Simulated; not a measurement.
# The 1T-PdS2 bilayer (AA) between two gates, part 2 of 3

Aim: screening and gap of the neutral 1T-PdS2 bilayer (AA) between oppositely charged gates.

Plane-wave DFT, r2SCAN-D4, built-in PAW.

So far. Step 2 (Relaxation): The lattice constant a goes from 3.550 to 3.518 Å.

## (3) Gated layer, displacement field 0

The slab is cut off from its images along the normal. Two sheets of opposite charge stand for the gates, so the stack stays neutral in a displacement field; barriers ahead of the sheets keep electrons from leaking to them. The uncharged case sets the zero.

The cell differs from the one that the last finished run ended in (c 45.757 → 45.056 Å).

File input.yaml:

```yaml
crystal:
  lattice:
    - [3.5179296393, 0.0, 0.0]
    - [-1.7589648197, 3.0466164364, 0.0]
    - [0.0, 0.0, 45.0562805629]
  atoms:
    - { symbol: S, position: [0.6666666667, 0.3333333333, 0.4150364781] }
    - { symbol: Pd, position: [0.0, 0.0, 0.4429577173] }
    - { symbol: S, position: [0.3333333333, 0.6666666667, 0.4705054664] }
    - { symbol: S, position: [0.6666666667, 0.3333333333, 0.5294945336] }
    - { symbol: Pd, position: [0.0, 0.0, 0.5570422827] }
    - { symbol: S, position: [0.3333333333, 0.6666666667, 0.5849635219] }
  periodic: [true, true, false]
  symmetry: { detect: true }
kpoints:
  mp_grid: { grid: [24, 24, 1] }
  band_path:
    path: [[0, 0, 0], [0.5, 0, 0], [0.33333333, 0.33333333, 0], [0, 0, 0]]
    npoints: 16
hamiltonian:
  xc: r2scan
  dispersion: d4
scf:
  occupations: { method: fermi_dirac, width: 0.02585 }
  convergence: { dr2_threshold: 1.0e-10 }
output:
  forces: true
  eigenvalues: true
  dos: { projected: true, e_range: [-3, 3], de: 0.01 }
  write_potential: true
  write_density: true
  volumetric_format: npy
  elf: true
external_charges:
  - { charge: 0, barrier: 10, axis: 3, height: 28.856, sigma: 0.25 }
  - { charge: 0, barrier: 10, axis: 3, height: 16.2, sigma: 0.25 }
```

The run is started by

```
$ dft run input.yaml --threads 4 --pin off --max-ram 12288MiB --backend cpu --events-out ev --progress --plain --runs-dir out
```

Numbers of over 12 decimals in the logs are rounded to 6 here.

Log:

```text
[...]
Crystal: 6 atoms, lattice volume = 482.903 Å³
Basis set: ecut = 500 eV, 12213 PW (Γ), exchange–correlation on 108×108×1440 points (64 copies of the dense FFT grid, shifted against one another)
Bands: 36, of which v1, the nominal top of the filled ones, is band 30 counted from 1 (29 counted from 0)
Symmetry: 6 space group operations
k-points: 61 of 576 (time reversal used)
[...]
SCF iter   1: F=—  HF=-17596.629520 eV  |F-HF|=—  |Δ(HF+E_count)|=         —  Δρ=4.41e-3  dr2=3.75e-2  dr2_τ=1.19e-1  ethr=1.77e-3  ⟨swp⟩=22.7  Hψ=22365  notcnv=0
[...]
SCF iter  16: F=-17596.714821 eV  HF=-17596.714821 eV  |F-HF|=5.38e-10  |Δ(HF+E_count)|=  3.42e-10  Δρ=6.38e-8  dr2=6.26e-11  dr2_τ=1.86e-12  ethr=1.00e-12  ⟨swp⟩=22.5  Hψ=19321  notcnv=0
SCF 1 converged in 16 iterations: F = -17596.714821 eV  dr2 = 6.26e-11
[...]
NSCF: frozen V_eff on 49 k-points
[...]
SCF converged after 16 iterations
Free energy (F): -17596.714821 eV
[...]
Internal energy: -17596.714820 eV  (E = F + TS)
E sigma→0 (E₀):  -17596.714820 eV
Entropy (-TS):   -0.000001 eV (-0.000 meV/atom)
Fermi energy:    -5.491348 eV
[...]
--- Forces (eV/Å), atoms and charges each counted from 1 ---
  atom   1  S      0.00000000    -0.00000000     0.08407266
  atom   2  Pd    -0.00000000     0.00000000     0.00938885
  atom   3  S     -0.00000000     0.00000000     0.00133727
  atom   4  S      0.00000000    -0.00000000    -0.00133710
  atom   5  Pd     0.00000000    -0.00000000    -0.00939553
  atom   6  S     -0.00000000     0.00000000    -0.08415240
  external charge   1     0.00000000     0.00000000     0.09577586
  external charge   2     0.00000000     0.00000000    -0.09568915
  max |Σ_I F_I| component, the external charges' with the atoms': 4.57e-7 eV/Å
--- Band table (eV; the first three rows and the last of 61) ---
  k-point 0: bands = [... 26 lower, -6.5421, -6.4098, -6.4098, -5.9538, -3.8206, -3.8206, -3.5944, -3.5944, ... 2 higher]
  k-point 1: bands = [... 26 lower, -6.5444, -6.4496, -6.4093, -5.8916, -3.9190, -3.8484, -3.6922, -3.6155, ... 2 higher]
  k-point 2: bands = [... 26 lower, -6.5563, -6.5495, -6.4132, -5.7954, -4.1634, -3.9564, -3.9221, -3.6727, ... 2 higher]
  k-point 60: bands = [... 26 lower, -7.7938, -7.7938, -7.4488, -7.4488, -5.0350, -5.0350, -4.3135, -4.3135, ... 2 higher]
```

Run time: 3.6 min. Hardware: 4 threads of Arm Neoverse N1, shared host; peak memory 2.2 GiB; 14 min of CPU time.

In the SCF lines HF is the Harris–Foulkes energy and dr2 the Hartree energy of the density residual, in eV; the loop may stop once dr2 is under the threshold and the program's other checks hold. Hψ counts applications of the Hamiltonian.

Numbers from this step:

```yaml
gap_along_the_path: 0.5351 eV
smallest_direct_gap_along_the_path: 1.091 eV
gap_the_smaller_of_path_and_mesh: 0.5351 eV
potential_beyond_the_upper_barrier_and_gate_less_the_barrier_from_the_fermi_level: 5.491 eV
```

Running mean over a fixed 2.6 Å (it still follows the layers) of the planar mean; beyond a gate it holds the 10 eV model barrier. Table of electron's electrostatic potential energy less the Fermi level by z:

z (Å), electron's electrostatic potential energy less the Fermi level (eV) and a bar from the least value:
```
        4       15.5 ##############################
        5       15.5 ##############################
        6       15.5 ##############################
        7       15.5 ##############################
        8       15.5 ##############################
        9       15.5 ##############################
       10       15.5 ##############################
       11       15.5 ##############################
       12       15.5 ##############################
       13       15.5 ##############################
       14       15.5 ##############################
       15       14.9 #############################
       16       11.2 #########################
       17        6.1 ##################
       18       -0.4 ##########
       19       -6.2 ###
       20       -8.4 
       21       -5.8 ###
       22       -0.9 #########
       23       -0.8 ##########
       24       -5.5 ####
       25       -8.4 
       26       -6.4 ##
       27       -0.7 ##########
       28        5.7 ##################
       29       11.0 ########################
       30       14.7 #############################
       31       15.5 ##############################
       32       15.5 ##############################
       33       15.5 ##############################
       34       15.5 ##############################
       35       15.5 ##############################
       36       15.5 ##############################
       37       15.5 ##############################
       38       15.5 ##############################
       39       15.5 ##############################
       40       15.5 ##############################
       41       15.5 ##############################
```

The density of states has structure finer than the step of the table below, so its rows give means over 0.1 eV, whole bins alone (the curve runs from -3 to 2.26 eV). Peaks (eV: height): -2.49: 9.78, -2.22: 10.6, -2.04: 8.80, -1.76: 16.2, 1.04: 8.19, 1.29: 18.1, 1.37: 15.2.

The density of states by energy, zero at the Fermi level of the run, which the smearing sets inside the gap; means over each step:

| energy (eV) | density of states (states/eV a cell) |
| --- | --- |
| -2.9 | 4.63 |
| -2.8 | 4.18 |
| -2.7 | 4.90 |
| -2.6 | 4.96 |
| -2.5 | 6.37 |
| -2.4 | 5.00 |
| -2.3 | 6.72 |
| -2.2 | 6.84 |
| -2.1 | 4.88 |
| -2.0 | 5.85 |
| -1.9 | 4.76 |
| -1.8 | 8.30 |
| -1.7 | 5.57 |
| -1.6 | 4.74 |
| -1.5 | 4.71 |
| -1.4 | 5.04 |
| -1.3 | 6.28 |
| -1.2 | 5.29 |
| -1.1 | 4.23 |
| -1.0 | 3.56 |
| -0.9 | 2.28 |
| -0.8 | 1.28 |
| -0.7 | 0.994 |
| -0.6 | 0.756 |
| -0.5 | 0.631 |
| -0.4 | 0.891 |
| -0.3 | 1.39 |
| -0.2 | 0 |
| -0.1 | 0 |
| 0.0 | 0 |
| 0.1 | 0 |
| 0.2 | 0 |
| 0.3 | 1.54 |
| 0.4 | 3.84 |
| 0.5 | 4.69 |
| 0.6 | 3.16 |
| 0.7 | 2.40 |
| 0.8 | 5.11 |
| 0.9 | 5.68 |
| 1.0 | 6.06 |
| 1.1 | 6.29 |
| 1.2 | 5.82 |
| 1.3 | 12.5 |
| 1.4 | 10.3 |
| 1.5 | 5.32 |
| 1.6 | 4.52 |
| 1.7 | 2.56 |
| 1.8 | 0.810 |
| 1.9 | 0.243 |
| 2.0 | 0 |

Projected DOS per atom over height of the atomic layer and energy from the Fermi level. Layers: S Pd S S Pd S from below.

Values in states/eV, 22 rows by 6 columns, each cell a mean:
```
0.00 0.00 0.00 0.00 0.00 0.00
0.07 0.05 0.07 0.07 0.05 0.07
0.61 0.44 0.65 0.65 0.44 0.61
1.61 1.23 1.72 1.72 1.23 1.61
1.14 0.89 1.24 1.24 0.89 1.14
0.93 0.83 1.13 1.13 0.83 0.93
0.59 0.49 0.49 0.49 0.49 0.59
0.80 0.65 0.53 0.53 0.65 0.80
0.08 0.07 0.05 0.05 0.07 0.08
0.00 0.00 0.00 0.00 0.00 0.00
0.10 0.03 0.23 0.23 0.03 0.10
0.14 0.03 0.19 0.19 0.03 0.14
0.25 0.06 0.23 0.23 0.06 0.25
0.75 0.14 0.70 0.70 0.14 0.75
1.28 0.37 1.01 1.01 0.37 1.28
1.06 0.46 0.91 0.91 0.46 1.06
1.29 0.62 1.19 1.19 0.62 1.29
1.03 0.79 0.84 0.84 0.79 1.03
1.24 0.82 0.95 0.95 0.82 1.24
0.94 0.91 0.92 0.92 0.91 0.94
0.79 0.79 0.86 0.86 0.79 0.79
0.76 0.96 0.70 0.70 0.96 0.76
```
Columns: height of the atomic layer (Å) from 18.7 to 26.4 (not evenly spaced); rows upwards: energy from the Fermi level (eV) from -2.98 to 2.22.

The electronic bands at the labelled points (eV, zero at the Fermi level of the run, which the smearing sets inside the gap):

| point | band 27 | band 28 | band 29 | band 30 | band 31 | band 32 | band 33 | band 34 |
| --- | --- | --- | --- | --- | --- | --- | --- | --- |
| Γ | -1.05 | -0.92 | -0.92 | -0.46 | 1.67 | 1.67 | 1.90 | 1.90 |
| halfway | -1.50 | -1.48 | -1.29 | -0.84 | 0.26 | 1.00 | 1.28 | 1.61 |
| M | -2.71 | -2.62 | -2.60 | -1.81 | 1.15 | 1.36 | 1.48 | 1.76 |
| halfway | -2.56 | -2.22 | -2.05 | -1.71 | 0.80 | 0.85 | 1.11 | 1.51 |
| K | -2.30 | -2.30 | -1.96 | -1.96 | 0.46 | 0.46 | 1.18 | 1.18 |
| halfway | -1.73 | -1.60 | -1.32 | -0.78 | 0.64 | 0.82 | 0.85 | 1.34 |
| Γ | -1.05 | -0.92 | -0.92 | -0.46 | 1.67 | 1.67 | 1.90 | 1.90 |

Force by atom:

| atom | x (eV/Å) | y (eV/Å) | z (eV/Å) | size |
| --- | --- | --- | --- | --- |
| S1 | 0.0000 | 0.0000 | 0.0841 | 0.0841 |
| Pd2 | 0.0000 | 0.0000 | 0.0094 | 0.0094 |
| S3 | 0.0000 | 0.0000 | 0.0013 | 0.0013 |
| S4 | 0.0000 | 0.0000 | -0.0013 | 0.0013 |
| Pd5 | 0.0000 | 0.0000 | -0.0094 | 0.0094 |
| S6 | 0.0000 | 0.0000 | -0.0842 | 0.0842 |

ELF in the ca plane at fractional y = 0.000, with atoms of Pd within 0.2 Å of it. It is the smooth field of the valence electrons, not physical close to the nuclei.

Ten even steps from '0' (0.00) to '9' (0.74), each cell a mean:
```
00000000000000000001136657521000012366575210
00000000000000000012333664332100123336653332
00000000000000001357763223577410367632235776
00000000000000014689986224899721589862248999
00000000000000014799996325899721599963248999
00000000000000012578985223788620488852237898
00000000000000000134543443355300145434433554
00000000000000000001235676321000012356764211
00000000000000000000247537621000002475476210
```
Columns run along c (16.0 Å, from fractional 0.25 to 0.61 of the cell), rows up along a (3.5 Å). Atoms in or near the plane, at fractional coordinates: Pd at (0.44, 0.00), Pd at (0.56, 0.00).

Valence density in the ca plane at fractional y = 0.000, with atoms of Pd within 0.2 Å of it. It is the smooth field of the valence electrons, not physical close to the nuclei.

Values in units of 1e0 e/Å³, 5 rows by 16 columns, each cell a mean:
```
0.0 0.0 0.0 0.0 0.0 0.0 0.0 0.3 5.8 2.9 0.1 0.0 0.2 5.1 3.6 0.1
0.0 0.0 0.0 0.0 0.0 0.0 0.1 0.3 0.5 0.4 0.2 0.1 0.3 0.5 0.4 0.2
0.0 0.0 0.0 0.0 0.0 0.0 0.1 0.4 0.2 0.3 0.3 0.1 0.3 0.3 0.3 0.3
0.0 0.0 0.0 0.0 0.0 0.0 0.1 0.2 1.1 0.6 0.2 0.1 0.2 1.0 0.7 0.2
0.0 0.0 0.0 0.0 0.0 0.0 0.0 0.3 8.0 4.0 0.1 0.0 0.2 7.1 5.0 0.1
```
Columns run along c (16.0 Å, from fractional 0.25 to 0.61 of the cell), rows up along a (3.5 Å). Atoms in or near the plane, at fractional coordinates: Pd at (0.44, 0.00), Pd at (0.56, 0.00).

Electrostatic potential energy in the ca plane at fractional y = 0.000, with atoms of Pd within 0.2 Å of it. With pseudopotentials it is smooth inside the atoms' cores, unlike the true potential.

Values in eV, 5 rows by 16 columns, each cell a mean:
```
 10  10  10  10   9   1  -1  -6 -43 -28  -2  -1  -4 -40 -32  -3
 10  10  10  10   9   1  -1  -5 -10  -8  -4  -1  -5  -9  -8  -4
 10  10  10  10   9   1  -2  -8  -5  -6  -6  -2  -7  -5  -6  -6
 10  10  10  10   9   1  -1  -5 -17 -11  -3  -1  -4 -16 -13  -3
 10  10  10  10   9   1  -1  -7 -48 -33  -2  -1  -5 -45 -37  -3
```
Columns run along c (16.0 Å, from fractional 0.25 to 0.61 of the cell; values clipped at the 3rd and 97th percentile), rows up along a (3.5 Å). Atoms in or near the plane, at fractional coordinates: Pd at (0.44, 0.00), Pd at (0.56, 0.00).

The gap, the smaller of path and mesh, is 0.535 eV.

## (4) Gated layer, displacement field 0.905 V/nm

Changes to input.yaml since step 3:

```diff
@@ -28,3 +28,2 @@
   eigenvalues: true
-  dos: { projected: true, e_range: [-3, 3], de: 0.01 }
   write_potential: true
@@ -32,5 +31,6 @@
   volumetric_format: npy
-  elf: true
 external_charges:
   - { charge: 0, barrier: 10, axis: 3, height: 28.856, sigma: 0.25 }
+  - { charge: -0.005359, axis: 3, height: 30.356, sigma: 0.33 }
   - { charge: 0, barrier: 10, axis: 3, height: 16.2, sigma: 0.25 }
+  - { charge: 0.005359, axis: 3, height: 14.7, sigma: 0.33 }
```

Log:

```text
[...]
Crystal: 6 atoms, lattice volume = 482.903 Å³
Basis set: ecut = 500 eV, 12213 PW (Γ), exchange–correlation on 108×108×1440 points (64 copies of the dense FFT grid, shifted against one another)
Bands: 36, of which v1, the nominal top of the filled ones, is band 30 counted from 1 (29 counted from 0)
Symmetry: 6 space group operations
k-points: 61 of 576 (time reversal used)
[...]
SCF iter   1: F=—  HF=-17596.659922 eV  |F-HF|=—  |Δ(HF+E_count)|=         —  Δρ=4.96e-3  dr2=6.27e-1  dr2_τ=1.20e-1  ethr=1.77e-3  ⟨swp⟩=23.5  Hψ=22761  notcnv=0
[...]
SCF iter  19: F=-17596.713330 eV  HF=-17596.713330 eV  |F-HF|=2.47e-10  |Δ(HF+E_count)|=  4.40e-10  Δρ=5.49e-8  dr2=1.98e-11  dr2_τ=7.88e-13  ethr=1.00e-12  ⟨swp⟩=19.1  Hψ=20824  notcnv=0
SCF 1 converged in 19 iterations: F = -17596.713330 eV  dr2 = 1.98e-11
[...]
SCF converged after 19 iterations
Free energy (F): -17596.713330 eV
[...]
Internal energy: -17596.713328 eV  (E = F + TS)
E sigma→0 (E₀):  -17596.713329 eV
Entropy (-TS):   -0.000001 eV (-0.000 meV/atom)
Fermi energy:    -5.491708 eV
[...]
--- Forces (eV/Å), atoms and charges each counted from 1 ---
  atom   1  S      0.00000000    -0.00000000     0.08305995
  atom   2  Pd    -0.00000000     0.00000000     0.01088783
  atom   3  S     -0.00000000     0.00000000     0.00297928
  atom   4  S      0.00000000    -0.00000000     0.00000756
  atom   5  Pd     0.00000000     0.00000000    -0.00794110
  atom   6  S     -0.00000000     0.00000000    -0.08466062
  external charge   1     0.00000000     0.00000000     0.09359683
  external charge   2     0.00000000     0.00000000    -0.00024286
  external charge   3     0.00000000     0.00000000    -0.09792542
  external charge   4     0.00000000     0.00000000     0.00024196
  max |Σ_I F_I| component, the external charges' with the atoms': 3.42e-6 eV/Å
--- Band table (eV; the first three rows and the last of 61) ---
  k-point 0: bands = [... 26 lower, -6.5444, -6.4079, -6.4079, -5.9539, -3.8221, -3.8221, -3.5934, -3.5934, ... 2 higher]
  k-point 1: bands = [... 26 lower, -6.5467, -6.4481, -6.4075, -5.8917, -3.9205, -3.8498, -3.6912, -3.6145, ... 2 higher]
  k-point 2: bands = [... 26 lower, -6.5585, -6.5475, -6.4115, -5.7955, -4.1650, -3.9553, -3.9235, -3.6718, ... 2 higher]
  k-point 60: bands = [... 26 lower, -7.7959, -7.7938, -7.4545, -7.4419, -5.0410, -5.0304, -4.3160, -4.3107, ... 2 higher]
```

Wall time 3.9 min (4 threads); peak memory 2.2 GiB.

Numbers from this step:

```
gap along the path                                                                  : 0.5347 eV
smallest direct gap along the path                                                  : 1.090 eV
gap, the smaller of path and mesh                                                   : 0.5347 eV
potential beyond the upper barrier and gate, less the barrier, from the Fermi level : 5.787 eV
```

The electronic bands at the labelled points (eV, zero at the Fermi level of the run, which the smearing sets inside the gap):

| point | band 27 | band 28 | band 29 | band 30 | band 31 | band 32 | band 33 | band 34 |
| --- | --- | --- | --- | --- | --- | --- | --- | --- |
| Γ | -1.05 | -0.92 | -0.92 | -0.46 | 1.67 | 1.67 | 1.90 | 1.90 |
| halfway | -1.50 | -1.48 | -1.29 | -0.84 | 0.26 | 1.00 | 1.28 | 1.61 |
| M | -2.71 | -2.62 | -2.59 | -1.81 | 1.15 | 1.36 | 1.48 | 1.76 |
| halfway | -2.56 | -2.22 | -2.05 | -1.71 | 0.80 | 0.85 | 1.11 | 1.51 |
| K | -2.30 | -2.30 | -1.96 | -1.95 | 0.45 | 0.46 | 1.18 | 1.18 |
| halfway | -1.73 | -1.60 | -1.32 | -0.78 | 0.64 | 0.81 | 0.86 | 1.34 |
| Γ | -1.05 | -0.92 | -0.92 | -0.46 | 1.67 | 1.67 | 1.90 | 1.90 |

Force by atom:

| atom | x (eV/Å) | y (eV/Å) | z (eV/Å) | size |
| --- | --- | --- | --- | --- |
| S1 | 0.0000 | 0.0000 | 0.0831 | 0.0831 |
| Pd2 | 0.0000 | 0.0000 | 0.0109 | 0.0109 |
| S3 | 0.0000 | 0.0000 | 0.0030 | 0.0030 |
| S4 | 0.0000 | 0.0000 | 0.0000 | 0.0000 |
| Pd5 | 0.0000 | 0.0000 | -0.0079 | 0.0079 |
| S6 | 0.0000 | 0.0000 | -0.0847 | 0.0847 |

The gap, the smaller of path and mesh, is 0.535 eV.

## (5) Gated layer, displacement field 1.81 V/nm

Changes to input.yaml since step 4:

```diff
@@ -33,4 +33,4 @@
   - { charge: 0, barrier: 10, axis: 3, height: 28.856, sigma: 0.25 }
-  - { charge: -0.005359, axis: 3, height: 30.356, sigma: 0.33 }
+  - { charge: -0.010718, axis: 3, height: 30.356, sigma: 0.33 }
   - { charge: 0, barrier: 10, axis: 3, height: 16.2, sigma: 0.25 }
-  - { charge: 0.005359, axis: 3, height: 14.7, sigma: 0.33 }
+  - { charge: 0.010718, axis: 3, height: 14.7, sigma: 0.33 }
```

Log:

```text
[...]
Crystal: 6 atoms, lattice volume = 482.903 Å³
Basis set: ecut = 500 eV, 12213 PW (Γ), exchange–correlation on 108×108×1440 points (64 copies of the dense FFT grid, shifted against one another)
Bands: 36, of which v1, the nominal top of the filled ones, is band 30 counted from 1 (29 counted from 0)
Symmetry: 6 space group operations
k-points: 61 of 576 (time reversal used)
[...]
--- Band table (eV; the first three rows and the last of 61) ---
  k-point 0: bands = [... 26 lower, -6.5511, -6.4027, -6.4027, -5.9542, -3.8265, -3.8265, -3.5904, -3.5904, ... 2 higher]
  k-point 1: bands = [... 26 lower, -6.5533, -6.4437, -6.4024, -5.8920, -3.9249, -3.8542, -3.6882, -3.6117, ... 2 higher]
  k-point 2: bands = [... 26 lower, -6.5648, -6.5420, -6.4067, -5.7959, -4.1697, -3.9520, -3.9276, -3.6692, ... 2 higher]
  k-point 60: bands = [... 26 lower, -7.7998, -7.7959, -7.4591, -7.4342, -5.0482, -5.0270, -4.3181, -4.3076, ... 2 higher]
[key lines of the parts left out:]
SCF converged after 18 iterations
Free energy (F): -17596.708855 eV
Fermi energy:    -5.492777 eV
```

Run time: 3.7 min. Hardware: 4 threads; peak memory 2.2 GiB.

The gap, the smaller of path and mesh, is 0.533 eV.

## (6) Gated layer, displacement field 2.71 V/nm

Changes to input.yaml since step 5:

```diff
@@ -33,4 +33,4 @@
   - { charge: 0, barrier: 10, axis: 3, height: 28.856, sigma: 0.25 }
-  - { charge: -0.010718, axis: 3, height: 30.356, sigma: 0.33 }
+  - { charge: -0.016077, axis: 3, height: 30.356, sigma: 0.33 }
   - { charge: 0, barrier: 10, axis: 3, height: 16.2, sigma: 0.25 }
-  - { charge: 0.010718, axis: 3, height: 14.7, sigma: 0.33 }
+  - { charge: 0.016077, axis: 3, height: 14.7, sigma: 0.33 }
```

Log:

```text
[...]
Crystal: 6 atoms, lattice volume = 482.903 Å³
Basis set: ecut = 500 eV, 12213 PW (Γ), exchange–correlation on 108×108×1440 points (64 copies of the dense FFT grid, shifted against one another)
Bands: 36, of which v1, the nominal top of the filled ones, is band 30 counted from 1 (29 counted from 0)
Symmetry: 6 space group operations
k-points: 61 of 576 (time reversal used)
[...]
--- Band table (eV; the first three rows and the last of 61) ---
  k-point 0: bands = [... 26 lower, -6.5614, -6.3950, -6.3950, -5.9548, -3.8336, -3.8336, -3.5858, -3.5858, ... 2 higher]
  k-point 1: bands = [... 26 lower, -6.5634, -6.4371, -6.3949, -5.8926, -3.9320, -3.8611, -3.6835, -3.6072, ... 2 higher]
  k-point 2: bands = [... 26 lower, -6.5745, -6.5337, -6.3996, -5.7965, -4.1773, -3.9468, -3.9342, -3.6650, ... 2 higher]
  k-point 60: bands = [... 26 lower, -7.8057, -7.8002, -7.4625, -7.4256, -5.0567, -5.0251, -4.3198, -4.3043, ... 2 higher]
[key lines of the parts left out:]
SCF converged after 18 iterations
Free energy (F): -17596.701399 eV
Fermi energy:    -5.494595 eV
```

Elapsed: 3.8 min, on 4 threads; peak memory 2.2 GiB; 15 min of CPU time.

The gap, the smaller of path and mesh, is 0.531 eV.

(Part 2 of 3 ends here.)

[Logs are printed without paths, hosts, clocks, repeated set-up lines and the standing remarks that a program may print on its own settings, such as how far it seeks lower states.]

[Hosts, paths, dates, database ids (printed as entryN), source tags and the programs' standing remarks are cut or masked in the printed files.]

[Maps of the electrostatic potential energy from the program leave out the sawtooth potential of an applied field or a dipole correction, so their vacuum need not be flat; planar profiles and work functions include it.]

[The density of states shown here was stored with 400 of the rows of the run's finer table, so its peaks can read low, often by over a quarter, or be missed, and its means over a window can be off by a tenth or more.]
